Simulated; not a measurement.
System: LiMg in the Bh ordering, space group P-6m2.

Symmetry: P-6m2, No. 187, hexagonal system. The conventional cell has a = 3.105 Å, b = 3.105 Å, c = 5.040 Å, α = 90.00°, β = 90.00°, γ = 120.00°. Li has 6 Mg at 3.09 Å and 6 Li at 3.10 Å nearest. Nearest to Mg lie 6 Li at 3.09 Å and 6 Mg at 3.10 Å. Farther neighbours are not listed.

```
Li Mg
1.0
     3.10454    0.00000    0.00000
    -1.55227    2.68861    0.00000
     0.00000    0.00000    5.04010
Li Mg
1 1
Direct
  0.33333 0.66667 0.25000
  0.66667 0.33333 0.75000
```

Computed with an electronic-structure code: DFT PBEsol, scalar-relativistic, plane waves, PAW. Run with cutoff 420 eV, 12×12×6 k-mesh, Methfessel-Paxton occupations, smearing width 0.2 eV, 18×18×8 scattering mesh, 3×3×2 q-mesh. The structure is a hand-built model.

Phonon-limited, linearised Boltzmann equation on a 18x18x8 mesh.

The structure was built from a prototype and need not be the compound's stable phase.

**Question.** Predict the resistivity against temperature.

Above the Debye range the phonon population grows as T, and so does the scattering: the resistivity is close to linear in T. The resistivity is 9.08 μΩ cm at 300 K (along x), going as T^1.1 above 200 K; 12.2 μΩ cm at 300 K (along z), going as T^1.1 above 200 K.

Table of resistivity by temperature; values in μΩ cm:

```tsv
temperature (K)	along x	along z
20	0.0111	0.00904
50	0.378	0.471
77	1.13	1.48
100	1.92	2.54
150	3.79	5.04
200	5.61	7.50
300	9.08	12.2
400	12.4	16.6
600	18.8	25.2
800	24.9	33.4
```

Cost of the run (DFPT phonons and electron-phonon coupling, PBEsol, LiMg, 2 atoms, k-mesh 12×12×6, cutoff 420 eV, q-mesh 3×3×2, dense mesh 18×18×8): 2.4 min of wall time on 4 threads of Arm Neoverse V2, shared host.

[Logs are printed without paths, hosts, clocks, repeated set-up lines and the standing remarks that a program may print on its own settings, such as how far it seeks lower states.]

[Hosts, paths, dates, database ids (printed as entryN), source tags and the programs' standing remarks are cut or masked in the printed files.]
